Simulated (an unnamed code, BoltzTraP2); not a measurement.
## LiLuS2 (invented, CuAu-ordered zincblende type): deformation potentials from strained cells

Wanted: volume and shear deformation potentials of LiLuS2 (invented, CuAu-ordered zincblende type), with elastic constants from the same runs. The cell was relaxed beforehand at this level; its volume lies 18.1 % under that of the starting entry.

Program: the unnamed code. Level of theory: DFT PBEsol, scalar-relativistic, plane waves, PAW. Results are calculated unless marked as measured.

## 1. Starting point

Symmetry: P-4m2, No. 115, tetragonal system. Conventional cell: a = 4.158 Å, b = 4.158 Å, c = 5.472 Å, α = 90.00°, β = 90.00°, γ = 90.00°. Li has 4 S at 2.45 Å nearest. Nearest to Lu lie 4 S at 2.53 Å. Nearest to S lie 2 Li at 2.45 Å and 2 Lu at 2.53 Å. Farther neighbours and most contacts between anions are not listed.

Coordinates:

```cif
data_structure
_symmetry_space_group_name_H-M 'P-4m2'
_symmetry_Int_Tables_number 115
_cell_length_a 4.1580
_cell_length_b 4.1580
_cell_length_c 5.4721
_cell_angle_alpha 90.000
_cell_angle_beta 90.000
_cell_angle_gamma 90.000
_cell_volume 94.61
loop_
_atom_site_label
_atom_site_type_symbol
_atom_site_symmetry_multiplicity
_atom_site_Wyckoff_symbol
_atom_site_fract_x
_atom_site_fract_y
_atom_site_fract_z
_atom_site_occupancy
Li1 Li 1 a 0.00000 0.00000 0.00000 1
Lu1 Lu 1 c 0.50000 0.50000 0.50000 1
S1 S 2 g 0.00000 0.50000 0.23704 1
```

## 2. Tight relaxation

The runs that follow take small differences, which need a base closer to rest than an ordinary relaxation gives.

input.yaml reads:

```yaml
crystal:
  lattice:
    - [4.1579534622, 0.0, 0.0]
    - [0.0, 4.1579534622, 0.0]
    - [0.0, 0.0, 5.4721354679]
  atoms:
    - { symbol: Li, position: [0.0, 0.0, 0.0] }
    - { symbol: Lu, position: [0.5, 0.5, 0.5] }
    - { symbol: S, position: [0.0, 0.5, 0.2370356664] }
    - { symbol: S, position: [0.5, 0.0, 0.7629643336] }
kpoints:
  mp_grid: { grid: [6, 6, 4] }
hamiltonian:
  xc: pbesol
scf:
  occupations: { method: fixed }
output:
  forces: true
  stress: true
  eigenvalues: true
relax:
  adjacent_minimum: "off"
  f_tol: 0.001
  max_steps: 60
  cell: { stress_tol: 0.01 }
```

The run is started by

```bash
$ dft run input.yaml --threads 2 --pin off --max-ram 5120MiB --backend cpu --events-out ev --progress --plain --runs-dir out
```

Numbers of over 12 decimals in the logs are rounded to 6 here.

The program printed:

```text
Engine: dft, aarch64-unknown-linux-gnu
Pseudopotentials: kind: paw
Pseudopotential: Li, paw, valence charge 3, recommended cutoff 420 eV (normal), Li.paw
Pseudopotential: Lu, paw, valence charge 25, recommended cutoff 420 eV (normal), Lu.paw
Pseudopotential: S, paw, valence charge 6, recommended cutoff 420 eV (normal), S.paw
Functional definition: PBEsol
  exchange = pbesol_x
[...]
F+E_penalty+E_count = -16590.74149117 eV   max|allowed force component| = 5.985e-5 eV/Å   (the final SCF, on the basis selected at the relaxed cell)
  cell:  # Å, volume = 94.6122 Å³
    - [4.158234, 0, 0.0]
    - [0, 4.158234, 0.0]
    - [0.0, 0.0, 5.471791]
  atoms:
    - { symbol: Li, position: [0, 0.0, 0] }
    - { symbol: Lu, position: [0.5, 0.5, 0.5] }
    - { symbol: S, position: [0, 0.5, 0.237131] }
    - { symbol: S, position: [0.5, 0, 0.762869] }
[key lines of the parts left out:]
SCF converged after 7 iterations
Free energy (F): -16590.741491 eV
Fermi energy:    4.560017 eV
P = ⅓ Tr σ = 0.0010 GPa (0.010 kbar)
```

Elapsed: 15 s, on 2 threads of Arm Neoverse V2, shared host; peak memory 0.38 GiB; 29 s of CPU time.

Little changed from the start: no atom moved by 0.005 Å and no cell edge by 0.1 %.

A gap read on the k-mesh alone can miss the band edges.

Numbers from this step:

- free energy: -16590.7415 eV
- pressure: 9.54e-4 GPa
- energy per atom: -4147.6854 eV
- volume per atom: 23.65 Å³
- VBM k: 0, -0.5, -0.5
- CBM k: -0.5, -0.5, 0
- gap on the ground-state mesh: 3.174 eV
- direct gap on the ground-state mesh: 3.520 eV

## 3. Curvature at the band edges

Central differences along 13 directions give the curvature at each extremum. Two step lengths are used, which the caption names.

input.yaml reads:

```yaml
crystal:
  lattice:
    - [4.1582338794, 0.0, 0.0]
    - [0.0, 4.1582338794, 0.0]
    - [0.0, 0.0, 5.4717907315]
  atoms:
    - { symbol: Li, position: [0.0, 0.0, 0.0] }
    - { symbol: Lu, position: [0.5, 0.5, 0.5] }
    - { symbol: S, position: [0.0, 0.5, 0.2371314597] }
    - { symbol: S, position: [0.5, 0.0, 0.7628685403] }
kpoints:
  mp_grid: { grid: [6, 6, 4] }
hamiltonian:
  xc: pbesol
scf:
  occupations: { method: gaussian, width: 0.01 }
  n_extra_bands: 10
output:
  eigenvalues: true
  eigenstates:
    kpoints:
      - [0.392857143, -0.5, 0.0]
      - [0.398151571, -0.5, 0.0]
      - [0.392857143, -0.494705572, 0.0]
      - [0.392857143, -0.5, 0.0069669]
      - [0.396600869, -0.496256274, 0.0]
      - [0.396600869, -0.503743726, 0.0]
      - [0.396600869, -0.5, 0.004926342]
      - [0.396600869, -0.5, -0.004926342]
      [... 204 more points cut here ...]
checkpoint:
  read: start.run
  write: ck
  compress: false
  write_wavefunctions: false
  write_every: 100000
```

The program printed:

```text
Warning: checkpoint.read: basis.xc_grid differs: saved 2, current 1 (points along each axis for each point of the dense box; where the key is left out runs that use forces, runs that use the stress, dielectric runs by a finite field, finite-displacement phonons, runs of phonons.displacement_patterns under a GGA or a meta-GGA, phonons by method: dfpt, dielectric runs by the response, runs on support functions, runs on [...]
[...]
--- Band table (eV; the first three rows and the last of 30) ---
  k-point 0: bands = [... 16 lower, 3.5309, 3.9819, 4.2184, 4.2184, 8.1838, 8.3195, 9.0181, 9.6638, ... 6 higher]
  k-point 1: bands = [... 16 lower, 3.3793, 3.5807, 4.4027, 4.4027, 8.1972, 9.3240, 9.4188, 9.6891, ... 6 higher]
  k-point 2: bands = [... 16 lower, 3.2689, 3.2689, 4.5468, 4.5468, 8.5169, 9.7150, 9.9858, 10.1288, ... 6 higher]
  k-point 29: bands = [... 16 lower, 3.1822, 3.5464, 3.8492, 3.8492, 8.2900, 8.2900, 9.7066, 10.0688, ... 6 higher]
[key lines of the parts left out:]
SCF converged after 2 iterations
Free energy (F): -16590.741570 eV
Fermi energy:    6.146916 eV
```

The job ended after 23 s (2 threads; peak memory 0.53 GiB; 46 s of CPU time).

This step gave:

```yaml
free_energy: -16590.7416 eV
gap: 3.140 eV
least_direct_gap_at_the_extrema: 3.501 eV
```

Principal masses from central differences at 0.008 and 0.03 1/Å; none where several bands meet, where no mass tensor could be fitted or where the gap at the point is too small for a parabola. Band extrema:

```csv
band,point,k1,k2,k3,valleys in the zone,degeneracy,E - E_VBM (eV),direct gap there (eV),m1 (m_e),m2 (m_e),m3 (m_e),DOS mass of one valley (m_e),conductivity mass (m_e),non-parabolicity (1/eV)
conduction,"(0.39,-0.5,0)",0.3929,-0.5,0,4,1,3.14,3.501,0.767,0.884,1.18,0.927,0.913,-
conduction,Γ-Z 0.25,0,0,0.1249,2,1,3.528,3.809,0.501,0.501,0.611,0.535,0.533,-
valence,R,0,-0.5,-0.5,2,1,0,4.638,1.02,1.17,2.17,1.37,1.31,-
valence,Z,0,0,-0.5,1,2,-0.0132,3.97,-,-,-,-,-,-
```

The refined gap is 3.140 eV, 33 meV under the value on the ground-state mesh, which misses an extremum. Spin–orbit coupling is left out, and with these heavy atoms it can move the edges and change the masses.

## 4. Strained cell: uniform, +0.5 %

Uniform scaling of the cell gives the volume potentials and the stiffness against it.

The cell differs from the one that the last finished run ended in (a 4.158 → 4.179 Å, b 4.158 → 4.179 Å, c 5.472 → 5.499 Å).

input.yaml reads:

```yaml
crystal:
  lattice:
    - [4.1790250488, 0.0, 0.0]
    - [0.0, 4.1790250488, 0.0]
    - [0.0, 0.0, 5.4991496852]
  atoms:
    - { symbol: Li, position: [0.0, 0.0, 0.0] }
    - { symbol: Lu, position: [0.5, 0.5, 0.5] }
    - { symbol: S, position: [0.0, 0.5, 0.2371314597] }
    - { symbol: S, position: [0.5, 0.0, 0.7628685403] }
kpoints:
  mp_grid: { grid: [4, 4, 4] }
hamiltonian:
  xc: pbesol
scf:
  occupations: { method: gaussian, width: 0.01 }
  n_extra_bands: 7
output:
  forces: true
  stress: true
  eigenvalues: true
  eigenstates:
    kpoints:
      - [-0.392857143, 0.5, 0.0]
      - [0.5, -0.392857143, 0.0]
      - [0.0, 0.0, -0.12487328]
      - [0.0, 0.5, 0.5]
      - [0.5, 0.0, 0.5]
  write_potential: true
  volumetric_format: npy
relax:
  adjacent_minimum: "off"
  f_tol: 0.002
  max_steps: 30
```

The program printed:

```text
[...]
k-point 17: bands = [... 16 lower, 3.0584, 3.4363, 3.7226, 3.7226, 8.1391, 8.1391, 9.5255, 9.8664, ... 3 higher]
--- Relaxed structure (4 steps of the walk, 4 accepted, 0 SCFs on fresh bases) ---
  F+E_penalty+E_count = -16590.73744200 eV   max|allowed force component| = 2.387e-4 eV/Å
  atoms:
    - { symbol: Li, position: [0, 0.0, 0.0] }
    - { symbol: Lu, position: [0.5, 0.5, 0.5] }
    - { symbol: S, position: [0, 0.5, 0.239184] }
    - { symbol: S, position: [0.5, 0.0, 0.760816] }
[key lines of the parts left out:]
SCF converged after 4 iterations
Free energy (F): -16590.737442 eV
Fermi energy:    5.999977 eV
P = ⅓ Tr σ = -0.5736 GPa (-5.736 kbar)
```

Elapsed: 10 s, on 2 threads; peak memory 0.36 GiB; 19 s of CPU time.

Step by step:

```csv
step,energy less that of the first step (eV),largest force component (eV/Å)
1,0.0000,0.0904
2,-0.0008,0.0369
3,-0.0010,0.0002
4,-0.0010,0.0002
```

Forces are held to the 8 operations that the run works with; a distortion that breaks them can't arise in this run.

The atoms that moved most (Å):

```csv
atom,dx,dy,dz,length
S4,0.000,0.000,-0.011,0.011
S3,0.000,0.000,0.011,0.011
```

The relaxed structure:

```cif
data_structure
_symmetry_space_group_name_H-M 'P 1'
_symmetry_Int_Tables_number 1
_cell_length_a 4.1790
_cell_length_b 4.1790
_cell_length_c 5.4991
_cell_angle_alpha 90.000
_cell_angle_beta 90.000
_cell_angle_gamma 90.000
_cell_volume 96.04
loop_
_atom_site_label
_atom_site_type_symbol
_atom_site_fract_x
_atom_site_fract_y
_atom_site_fract_z
_atom_site_occupancy
Li1 Li 0.00000 0.00000 0.00000 1
Lu2 Lu 0.50000 0.50000 0.50000 1
S3 S 0.00000 0.50000 0.23918 1
S4 S 0.50000 0.00000 0.76082 1
```

From the run's Fermi level; bands 1 to 20 are filled. Levels at the listed points:

```csv
k1,k2,k3,band 18 (eV),band 19 (eV),band 20 (eV),band 21 (eV),band 22 (eV),band 23 (eV)
-0.3929,0.5,0,-2.199,-2.082,-1.937,1.559,1.729,3.253
0.5,-0.3929,0,-2.199,-2.082,-1.937,1.559,1.729,3.253
0,0,-0.1249,-2.279,-1.855,-1.855,1.952,2.556,2.963
0,0.5,0.5,-2.312,-1.917,-1.582,3.056,3.289,3.521
0.5,0,0.5,-2.312,-1.917,-1.582,3.056,3.289,3.521
```

The pressure is -0.57 GPa.

## 5. Strained cell: uniform, -0.5 %

The same strain reversed: the difference of the two runs gives the linear term.

The cell differs from the one that the last finished run ended in (a 4.179 → 4.137 Å, b 4.179 → 4.137 Å, c 5.499 → 5.444 Å).

Changes to input.yaml since step 4:

```diff
@@ -2,5 +2,5 @@
   lattice:
-    - [4.1790250488, 0.0, 0.0]
-    - [0.0, 4.1790250488, 0.0]
-    - [0.0, 0.0, 5.4991496852]
+    - [4.13744271, 0.0, 0.0]
+    - [0.0, 4.13744271, 0.0]
+    - [0.0, 0.0, 5.4444317779]
   atoms:
```

The program printed:

```text
[...]
Crystal: 4 atoms, lattice volume = 93.200 Å³
Basis set: ecut = 420 eV, 1827 PW (Γ), exchange–correlation on 60×60×80 points (8 copies of the dense FFT grid, shifted against one another)
Bands: 27, of which v1, the nominal top of the filled ones, is band 20 counted from 1 (19 counted from 0)
Symmetry: 8 space group operations
[...]
k-point 17: bands = [... 16 lower, 3.3093, 3.6608, 3.9795, 3.9795, 8.4451, 8.4451, 9.8930, 10.2494, ... 3 higher]
--- Relaxed structure (4 steps of the walk, 4 accepted, 0 SCFs on fresh bases) ---
  F+E_penalty+E_count = -16590.73732369 eV   max|allowed force component| = 7.897e-5 eV/Å
  atoms:
    - { symbol: Li, position: [0, 0.0, 0] }
    - { symbol: Lu, position: [0.5, 0.5, 0.500000] }
    - { symbol: S, position: [0, 0.5, 0.235056] }
    - { symbol: S, position: [0.5, 0.0, 0.764944] }
[key lines of the parts left out:]
SCF converged after 4 iterations
Free energy (F): -16590.737324 eV
Fermi energy:    6.298702 eV
P = ⅓ Tr σ = 0.6186 GPa (6.186 kbar)
```

It took 9.2 s on 2 threads; peak memory 0.36 GiB.

Step by step:

```csv
step,energy less that of the first step (eV),largest force component (eV/Å)
1,0.0000,0.0966
2,-0.0010,0.0321
3,-0.0011,0.0000
4,-0.0011,0.0001
```

The run keeps the 8 symmetry operations that it works with, so distortions that break them were not tested.

The atoms that moved most (Å):

```csv
atom,dx,dy,dz,length
S3,0.000,0.000,-0.011,0.011
S4,0.000,0.000,0.011,0.011
```

Final coordinates:

```xyz
4
Lattice="4.1374 0.0000 0.0000 0.0000 4.1374 0.0000 0.0000 0.0000 5.4444" Properties=species:S:1:pos:R:3 pbc="T T T"
Li    0.0000    0.0000    0.0000
Lu    2.0687    2.0687    2.7222
S     0.0000    2.0687    1.2797
S     2.0687    0.0000    4.1647
```

From the run's Fermi level; bands 1 to 20 are filled. Levels at the listed points:

```csv
k1,k2,k3,band 18 (eV),band 19 (eV),band 20 (eV),band 21 (eV),band 22 (eV),band 23 (eV)
-0.3929,0.5,0,-2.263,-2.056,-1.957,1.547,1.741,3.218
0.5,-0.3929,0,-2.263,-2.056,-1.957,1.547,1.741,3.218
0,0,-0.1249,-2.283,-1.88,-1.88,1.923,2.601,2.947
0,0.5,0.5,-2.302,-1.946,-1.592,3.045,3.355,3.546
0.5,0,0.5,-2.302,-1.946,-1.592,3.045,3.355,3.546
```

The pressure is 0.62 GPa.

From the first step to the last the energy fell by 0.001 eV, and the largest move was 0.011 Å (S3 and 1 other atom alike).

## 6. Strained cell: along x, +0.5 %

A stretch along x gives the potentials and stresses for that axis.

The cell differs from the one that the last finished run ended in (a 4.137 → 4.179 Å, b 4.137 → 4.158 Å, c 5.444 → 5.472 Å).

Changes to input.yaml since step 5:

```diff
@@ -2,5 +2,5 @@
   lattice:
-    - [4.13744271, 0.0, 0.0]
-    - [0.0, 4.13744271, 0.0]
-    - [0.0, 0.0, 5.4444317779]
+    - [4.1790250488, 0.0, 0.0]
+    - [0.0, 4.1582338794, 0.0]
+    - [0.0, 0.0, 5.4717907315]
   atoms:
```

The program printed:

```text
[...]
Crystal: 4 atoms, lattice volume = 95.085 Å³
Basis set: ecut = 420 eV, 1851 PW (Γ), exchange–correlation on 60×60×80 points (8 copies of the dense FFT grid, shifted against one another)
Bands: 27, of which v1, the nominal top of the filled ones, is band 20 counted from 1 (19 counted from 0)
Symmetry: 4 space group operations
[...]
k-point 26: bands = [... 16 lower, 3.1382, 3.5107, 3.8023, 3.8120, 8.2375, 8.2538, 9.6358, 9.9963, ... 3 higher]
--- Relaxed structure (4 steps of the walk, 4 accepted, 0 SCFs on fresh bases) ---
  F+E_penalty+E_count = -16590.73957508 eV   max|allowed force component| = 1.582e-3 eV/Å
  atoms:
    - { symbol: Li, position: [0.0, 0, -0.000451514] }
    - { symbol: Lu, position: [0.5, 0.500000, 0.499349] }
    - { symbol: S, position: [0.0, 0.500000, 0.238276] }
    - { symbol: S, position: [0.5, 0, 0.762827] }
[key lines of the parts left out:]
SCF converged after 5 iterations
Free energy (F): -16590.739575 eV
Fermi energy:    6.105214 eV
P = ⅓ Tr σ = -0.2120 GPa (-2.120 kbar)
```

Wall time 16 s (2 threads); peak memory 0.37 GiB.

Step by step:

```csv
step,energy less that of the first step (eV),largest force component (eV/Å)
1,0.0000,0.0691
2,-0.0002,0.0332
3,-0.0003,0.0032
4,-0.0003,0.0016
```

Forces are held to the 4 operations that the run works with; a distortion that breaks them can't arise in this run.

The relaxed structure:

```
Li Lu S
1.0
     4.17903    0.00000    0.00000
     0.00000    4.15823    0.00000
     0.00000    0.00000    5.47179
Li Lu S
1 1 2
Direct
  0.00000 0.00000 0.99955
  0.50000 0.50000 0.49935
  0.00000 0.50000 0.23828
  0.50000 0.00000 0.76283
```

From the run's Fermi level; bands 1 to 20 are filled. Levels at the listed points:

```csv
k1,k2,k3,band 18 (eV),band 19 (eV),band 20 (eV),band 21 (eV),band 22 (eV),band 23 (eV)
-0.3929,0.5,0,-2.23,-2.074,-1.947,1.552,1.724,3.241
0.5,-0.3929,0,-2.215,-2.085,-1.944,1.544,1.725,3.243
0,0,-0.1249,-2.284,-1.887,-1.857,1.937,2.561,2.957
0,0.5,0.5,-2.313,-1.948,-1.593,3.017,3.334,3.524
0.5,0,0.5,-2.313,-1.926,-1.576,3.067,3.271,3.521
```

## 7. Strained cell: along x, -0.5 %

The opposite sign, so that central differences cancel the even orders.

The cell differs from the one that the last finished run ended in (a 4.179 → 4.137 Å).

Changes to input.yaml since step 6:

```diff
@@ -2,3 +2,3 @@
   lattice:
-    - [4.1790250488, 0.0, 0.0]
+    - [4.13744271, 0.0, 0.0]
     - [0.0, 4.1582338794, 0.0]
```

The program printed:

```text
[...]
Crystal: 4 atoms, lattice volume = 94.139 Å³
Basis set: ecut = 420 eV, 1827 PW (Γ), exchange–correlation on 60×60×80 points (8 copies of the dense FFT grid, shifted against one another)
Bands: 27, of which v1, the nominal top of the filled ones, is band 20 counted from 1 (19 counted from 0)
Symmetry: 4 space group operations
[...]
k-point 26: bands = [... 16 lower, 3.2279, 3.5841, 3.8877, 3.8974, 8.3274, 8.3437, 9.7763, 10.1374, ... 3 higher]
--- Relaxed structure (4 steps of the walk, 4 accepted, 0 SCFs on fresh bases) ---
  F+E_penalty+E_count = -16590.73950668 eV   max|allowed force component| = 1.432e-3 eV/Å
  atoms:
    - { symbol: Li, position: [0.0, 0.0, 0.000483826] }
    - { symbol: Lu, position: [0.5, 0.5, 0.500639] }
    - { symbol: S, position: [0.0, 0.5, 0.235941] }
    - { symbol: S, position: [0.5, 0.0, 0.762936] }
[key lines of the parts left out:]
SCF converged after 5 iterations
Free energy (F): -16590.739507 eV
Fermi energy:    6.200293 eV
P = ⅓ Tr σ = 0.2202 GPa (2.202 kbar)
```

The job ended after 15 s (2 threads; peak memory 0.37 GiB; 29 s of CPU time).

Relaxation path:

```csv
step,energy less that of the first step (eV),largest force component (eV/Å)
1,0.0000,0.0720
2,-0.0003,0.0313
3,-0.0004,0.0034
4,-0.0004,0.0014
```

The run keeps the 4 symmetry operations that it works with, so distortions that break them were not tested.

Final coordinates:

```xyz
4
Lattice="4.1374 0.0000 0.0000 0.0000 4.1582 0.0000 0.0000 0.0000 5.4718" Properties=species:S:1:pos:R:3 pbc="T T T"
Li    0.0000    0.0000    0.0026
Lu    2.0687    2.0791    2.7394
S     0.0000    2.0791    1.2910
S     2.0687    0.0000    4.1746
```

From the run's Fermi level; bands 1 to 20 are filled. Levels at the listed points:

```csv
k1,k2,k3,band 18 (eV),band 19 (eV),band 20 (eV),band 21 (eV),band 22 (eV),band 23 (eV)
-0.3929,0.5,0,-2.24,-2.076,-1.957,1.545,1.735,3.221
0.5,-0.3929,0,-2.256,-2.066,-1.96,1.552,1.735,3.219
0,0,-0.1249,-2.289,-1.887,-1.857,1.933,2.58,2.944
0,0.5,0.5,-2.311,-1.923,-1.59,3.076,3.3,3.533
0.5,0,0.5,-2.312,-1.947,-1.608,3.025,3.366,3.537
```

From the first step to the last the energy fell by 0.000 eV, and the largest move was 0.007 Å (S3).

## 8. Strained cell: along z, +0.5 %

A stretch along z gives the potentials and stresses for that axis.

The cell differs from the one that the last finished run ended in (a 4.137 → 4.158 Å, c 5.472 → 5.499 Å).

Changes to input.yaml since step 7:

```diff
@@ -2,5 +2,5 @@
   lattice:
-    - [4.13744271, 0.0, 0.0]
+    - [4.1582338794, 0.0, 0.0]
     - [0.0, 4.1582338794, 0.0]
-    - [0.0, 0.0, 5.4717907315]
+    - [0.0, 0.0, 5.4991496852]
   atoms:
```

The program printed:

```text
[...]
Crystal: 4 atoms, lattice volume = 95.085 Å³
Basis set: ecut = 420 eV, 1843 PW (Γ), exchange–correlation on 60×60×80 points (8 copies of the dense FFT grid, shifted against one another)
Bands: 27, of which v1, the nominal top of the filled ones, is band 20 counted from 1 (19 counted from 0)
Symmetry: 8 space group operations
[...]
--- Relaxed structure (3 steps of the walk, 3 accepted, 0 SCFs on fresh bases) ---
  F+E_penalty+E_count = -16590.73973513 eV   max|allowed force component| = 5.409e-5 eV/Å
  atoms:
    - { symbol: Li, position: [0, 0.0, 0.0] }
    - { symbol: Lu, position: [0.500000, 0.500000, 0.500000] }
    - { symbol: S, position: [0, 0.500000, 0.237932] }
    - { symbol: S, position: [0.500000, 0.0, 0.762068] }
[key lines of the parts left out:]
SCF converged after 5 iterations
Free energy (F): -16590.739735 eV
Fermi energy:    6.092896 eV
P = ⅓ Tr σ = -0.1613 GPa (-1.613 kbar)
```

It took 8.1 s on 2 threads; peak memory 0.36 GiB.

From the run's Fermi level; bands 1 to 20 are filled. Levels at the listed points:

```csv
k1,k2,k3,band 18 (eV),band 19 (eV),band 20 (eV),band 21 (eV),band 22 (eV),band 23 (eV)
-0.3929,0.5,0,-2.223,-2.074,-1.95,1.561,1.74,3.232
0.5,-0.3929,0,-2.223,-2.074,-1.95,1.561,1.74,3.232
0,0,-0.1249,-2.283,-1.853,-1.853,1.952,2.572,2.95
0,0.5,0.5,-2.309,-1.914,-1.595,3.065,3.321,3.535
0.5,0,0.5,-2.309,-1.914,-1.595,3.065,3.321,3.535
```

[end of part 1 of 2]

[Launcher and loader lines and one remark on files are left out of these logs.]

[Logs are printed without paths, hosts, clocks, repeated set-up lines and the standing remarks that a program may print on its own settings, such as how far it seeks lower states.]

[Hosts, paths, dates, database ids (printed as entryN), source tags and the programs' standing remarks are cut or masked in the printed files.]
